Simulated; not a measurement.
# Cl2 molecule: relaxation for a chemical potential

Wanted: Cl2 molecule at rest, in the settings of the defect cells.

Main program and level: unnamed code; plane-wave PAW DFT, PBEsol; relaxation of a reference phase for chemical potentials; PAW set soft_1.

## Step 1: The starting structure

The cell holds 2 atoms: 2 Cl. Its edges and angles: a = 12.000 Å, b = 12.500 Å, c = 13.000 Å, α = 90.0°, β = 90.0°, γ = 90.0°. Vacuum lies along a, b and c.

Coordinates:

```cif
data_structure
_symmetry_space_group_name_H-M 'P 1'
_symmetry_Int_Tables_number 1
_cell_length_a 12.0000
_cell_length_b 12.5000
_cell_length_c 13.0000
_cell_angle_alpha 90.000
_cell_angle_beta 90.000
_cell_angle_gamma 90.000
_cell_volume 1950.00
loop_
_atom_site_label
_atom_site_type_symbol
_atom_site_fract_x
_atom_site_fract_y
_atom_site_fract_z
_atom_site_occupancy
Cl1 Cl 0.45000 0.47000 0.42308 1
Cl2 Cl 0.45000 0.47000 0.57692 1
```

## Step 2: Reference phase

The free atoms are relaxed at fixed cell.

Input file Cl.pbesol/input.yaml:

```yaml
crystal:
  lattice:
    - [12.0, 0.0, 0.0]
    - [0.0, 12.5, 0.0]
    - [0.0, 0.0, 13.0]
  atoms:
    - { symbol: Cl, position: [0.45, 0.47, 0.4230769231] }
    - { symbol: Cl, position: [0.45, 0.47, 0.5769230769] }
basis:
  ecutwfc: 420
  xc_grid: 2
hamiltonian:
  xc: pbesol
  pseudopotentials: { kind: paw, paw: { folder: soft_1 }, xc_functional: pbe }
kpoints:
  mp_grid: { grid: [1, 1, 1] }
scf:
  occupations: { method: fixed }
  max_iter: 150
output:
  forces: true
relax:
  f_tol: 0.01
  max_steps: 60
checkpoint:
  write: "../Cl.pbesol.run"
  compress: false
  write_wavefunctions: false
  write_every: 100000
```

Command:

```
$ dft run input.yaml --threads 4 --pin off --max-ram 13189MiB --backend cpu --events-out ev --progress --plain --runs-dir out
```

Numbers of over 12 decimals in the logs are rounded to 6 here.

Output:

```text
[... repeated set-up lines and file paths are left out, and long positions are rounded to six places ...]
Engine: dft, aarch64-unknown-linux-gnu
Pseudopotentials: kind: paw
Pseudopotential: Cl, paw, valence charge 7, recommended cutoff 420 eV (normal), soft_1/Cl.paw
Functional definition: PBEsol
  exchange = pbesol_x
  correlation = pbesol_c
Crystal: 2 atoms, lattice volume = 1950.000 Å³
Basis set: ecut = 420 eV, 38063 PW (Γ), exchange–correlation on 162×180×180 points (8 copies of the dense FFT grid, shifted against one another)
Bands: 11, of which v1, the nominal top of the filled ones, is band 7 counted from 1 (6 counted from 0)
Symmetry: 8 space group operations
Space group: Pmmm (ITA 47), of the structure as read, at distance tolerance 1.2e-4 Å
k-points: 1
Non-local potential: Cl, projectors of the file, l = 0: 2, l = 1: 2, l = 2: 1
PAW form: soft (Blöchl's): semilocal exchange-correlation on the pseudo side does not see the compensation charge
PAW frozen core: Cl, regenerated for the run's functional, and the local potential with it (the file was generated under x = pbe(κ = 0.804, μ = 0.219515), c = pbe(β = 0.066725))
PAW one-centre angular grid: Cl, 110 points (default); XC on 64 Gauss nodes
Initial density: superposition of atomic densities (neutral atoms: chi_scale 0, normalization atom)
Initial wavefunctions: pseudopotential atomic-orbital guess
Functional: x = pbesol(κ = 0.804, μ = 0.123457), c = pbesol(β = 0.046)
SCF iter   1: F=—  HF=-2121.742894 eV  |F-HF|=—  |Δ(HF+E_count)|=         —  Δρ=8.46e-3  dr2=7.69e-1  ethr=3.10e-3  ⟨swp⟩=5.0  Hψ=76  notcnv=0  defer=2
preconditioner: auto → Resta (q_TF=auto, 1.198 Å⁻¹)  ε∞=1.1  [insulator: Δε(μ)=3.491 eV  Ē_g=8.494 eV  n_scr=56 (ndim 8)  ℏωp=2.7 eV  f_vac=0.923  ε∞_Penn≈1.1  vacuum switching on, ρ_ref=5.2e-3 e/Å³]
SCF iter   2: F=—  HF=-2121.469029 eV  |F-HF|=—  |Δ(HF+E_count)|=   2.74e-1  Δρ=3.43e-3  dr2=1.22e-1  ethr=3.10e-3  ⟨swp⟩=4.0  Hψ=26  notcnv=0  defer=2
SCF iter   3: F=—  HF=-2121.424203 eV  |F-HF|=—  |Δ(HF+E_count)|=   4.48e-2  Δρ=4.61e-4  dr2=4.59e-3  ethr=8.70e-4  ⟨swp⟩=3.0  Hψ=20  notcnv=0  defer=2
SCF iter   4: F=—  HF=-2121.422712 eV  |F-HF|=—  |Δ(HF+E_count)|=   1.49e-3  Δρ=1.16e-4  dr2=1.35e-4  ethr=3.28e-5  ⟨swp⟩=4.0  Hψ=32  notcnv=0  defer=2
SCF iter   5: F=—  HF=-2121.422799 eV  |F-HF|=—  |Δ(HF+E_count)|=   8.67e-5  Δρ=1.58e-5  dr2=3.00e-6  ethr=9.62e-7  ⟨swp⟩=2.0  Hψ=18  notcnv=0  defer=2
SCF iter   6: F=-2121.422799 eV  HF=-2121.422799 eV  |F-HF|=2.00e-8  |Δ(HF+E_count)|=   2.69e-7  Δρ=2.54e-6  dr2=9.35e-8  ethr=1.79e-8  ⟨swp⟩=5.0  Hψ=39  notcnv=0
SCF 1 converged in 6 iterations: F = -2121.422799 eV  dr2 = 9.35e-8
  greatest PAW one-centre occupation: 0.908 electrons in one spin orbital (limit 2), on the Cl atom at site 1 (counted from 0), in its partial waves of l = 0
relax step   1: F+E_penalty+E_count = -2121.42279933 eV  Δ(F+E_penalty+E_count) = +0.000e0 eV  max|allowed force component| = 2.239e-1 eV/Å  Δτ_max = 0.0000 Å  (6 SCF iters, dr2 threshold 2.50e-6 eV, accepted)
[... the SCF cycles and remarks between the steps are left out from here to the last step ...]
relax step   2: F+E_penalty+E_count = -2121.42409003 eV  Δ(F+E_penalty+E_count) = -1.291e-3 eV  max|allowed force component| = 9.756e-3 eV/Å  Δτ_max = 0.0055 Å  (4 SCF iters, dr2 threshold 3.13e-6 eV, accepted)
iter 1 solved again at ethr=2.25e-10 eV; its pass at ethr=3.10e-3 eV (dr2=3.16e-8 eV) is discarded
SCF iter   1: F=—  HF=-2121.424096 eV  |F-HF|=—  |Δ(HF+E_count)|=         —  Δρ=1.64e-6  dr2=3.10e-8  ethr=2.25e-10  ⟨swp⟩=1.0  Hψ=44  notcnv=0  defer=1
automatic band count: iteration 1 solves 10 bands in place of 11: the levels show a gap, and the empty bands left out lie too high to hold charge; the band table lists the bands solved (type scf.n_extra_bands for more)
SCF iter   2: F=-2121.424090 eV  HF=-2121.424090 eV  |F-HF|=2.77e-9  |Δ(HF+E_count)|=   5.67e-6  Δρ=6.82e-7  dr2=3.26e-9  ethr=2.21e-10  ⟨swp⟩=5.0  Hψ=35  notcnv=0
SCF 3 converged in 2 iterations: F = -2121.424090 eV  dr2 = 3.26e-9
relax step   3: F+E_penalty+E_count = -2121.42409004 eV  Δ(F+E_penalty+E_count) = -7.037e-9 eV  max|allowed force component| = 9.839e-3 eV/Å  Δτ_max = 0.0000 Å  (2 SCF iters, accepted)
SCF converged after 2 iterations
Free energy (F): -2121.424090 eV
Harris-Foulkes:  -2121.424090 eV  (|F-HF|=2.77e-9)
Internal energy: -2121.424090 eV  (E = F + TS)
E sigma→0 (E₀):  -2121.424090 eV
Fermi energy:    -7.035027 eV
--- Per-component energies (eV) ---
  E_band       = -175.355142
  E_kinetic    = 302.758265
  E_local      = -1757.113245  (includes V_loc(G=0)·N_el)
  E_nonlocal   = 63.524637
  E_hartree    = 725.110797
  E_xc         = -210.275295
  E_vxc        = -228.573841  (∫ρ·V_xc dr)
  E_paw        = -1282.929579  (= ΣΔE_a)
  E_vpaw       = -6.172931  (= ΣTr[D̂ρ^β])
  E_aug_tail   = 0.000220  (compensation charges beyond the density's cutoff)
  E_ewald      = 37.343246
  E_core_change = 0.156864  (= ΣΔE_core)
  E_smearing   = -0.000000  (= −TS)
  E_closure    = 0.000000  (closes the sum)
  Σ components = -2121.424090   (vs F -2121.424090, Δ=0.00e0)
--- Forces (eV/Å), atoms counted from 1 ---
  atom   1  Cl     0.00000000     0.00000000     0.00983859
  atom   2  Cl     0.00000000     0.00000000    -0.00983859
  max |Σ_I F_I| component: 1.65e-24 eV/Å
--- Relaxed structure (3 steps of the walk, 3 accepted, 0 SCFs on fresh bases) ---
  F+E_penalty+E_count = -2121.42409004 eV   max|allowed force component| = 9.839e-3 eV/Å
  atoms:
    - { symbol: Cl, position: [0.45, 0.470000, 0.423498] }
    - { symbol: Cl, position: [0.45, 0.470000, 0.576502] }
```

The job ended after 2.6 s (4 threads of Arm Neoverse V2, shared host; peak memory 0.9 GiB).

Relaxation path:

| step | energy less that of the first step (eV) | largest force component (eV/Å) |
| --- | --- | --- |
| 1 | 0.0000 | 0.2239 |
| 2 | -0.0013 | 0.0098 |
| 3 | -0.0013 | 0.0098 |

The run keeps the 8 symmetry operations that it works with, so distortions that break them were not tested.

The relaxed structure:

```cif
data_structure
_symmetry_space_group_name_H-M 'P 1'
_symmetry_Int_Tables_number 1
_cell_length_a 12.0000
_cell_length_b 12.5000
_cell_length_c 13.0000
_cell_angle_alpha 90.000
_cell_angle_beta 90.000
_cell_angle_gamma 90.000
_cell_volume 1950.00
loop_
_atom_site_label
_atom_site_type_symbol
_atom_site_fract_x
_atom_site_fract_y
_atom_site_fract_z
_atom_site_occupancy
Cl1 Cl 0.45000 0.47000 0.42350 1
Cl2 Cl 0.45000 0.47000 0.57650 1
```

Numbers from this step:

```yaml
energy_per_atom_on_the_program_s_zero: -1060.7120 eV
```

The relaxation ends 0.6 meV an atom lower, with a largest force component of 0.0098 eV/Å.

## Step 3: Outcome

```yaml
bond_length: 1.989 Å
```

**Reading.** From the first step to the last the energy fell by 0.001 eV, and the largest move was 0.005 Å (Cl1 and 1 other atom alike). The energy per atom is on the program's own zero and has a meaning only in differences between runs alike.

[Logs are printed without paths, hosts, clocks, repeated set-up lines and the standing remarks that a program may print on its own settings, such as how far it seeks lower states.]

[Elemental Th, Pa, Ac and Ra were run at their measured lattice, without relaxation.]

[Hosts, paths, dates, database ids (printed as entryN), source tags and the programs' standing remarks are cut or masked in the printed files.]
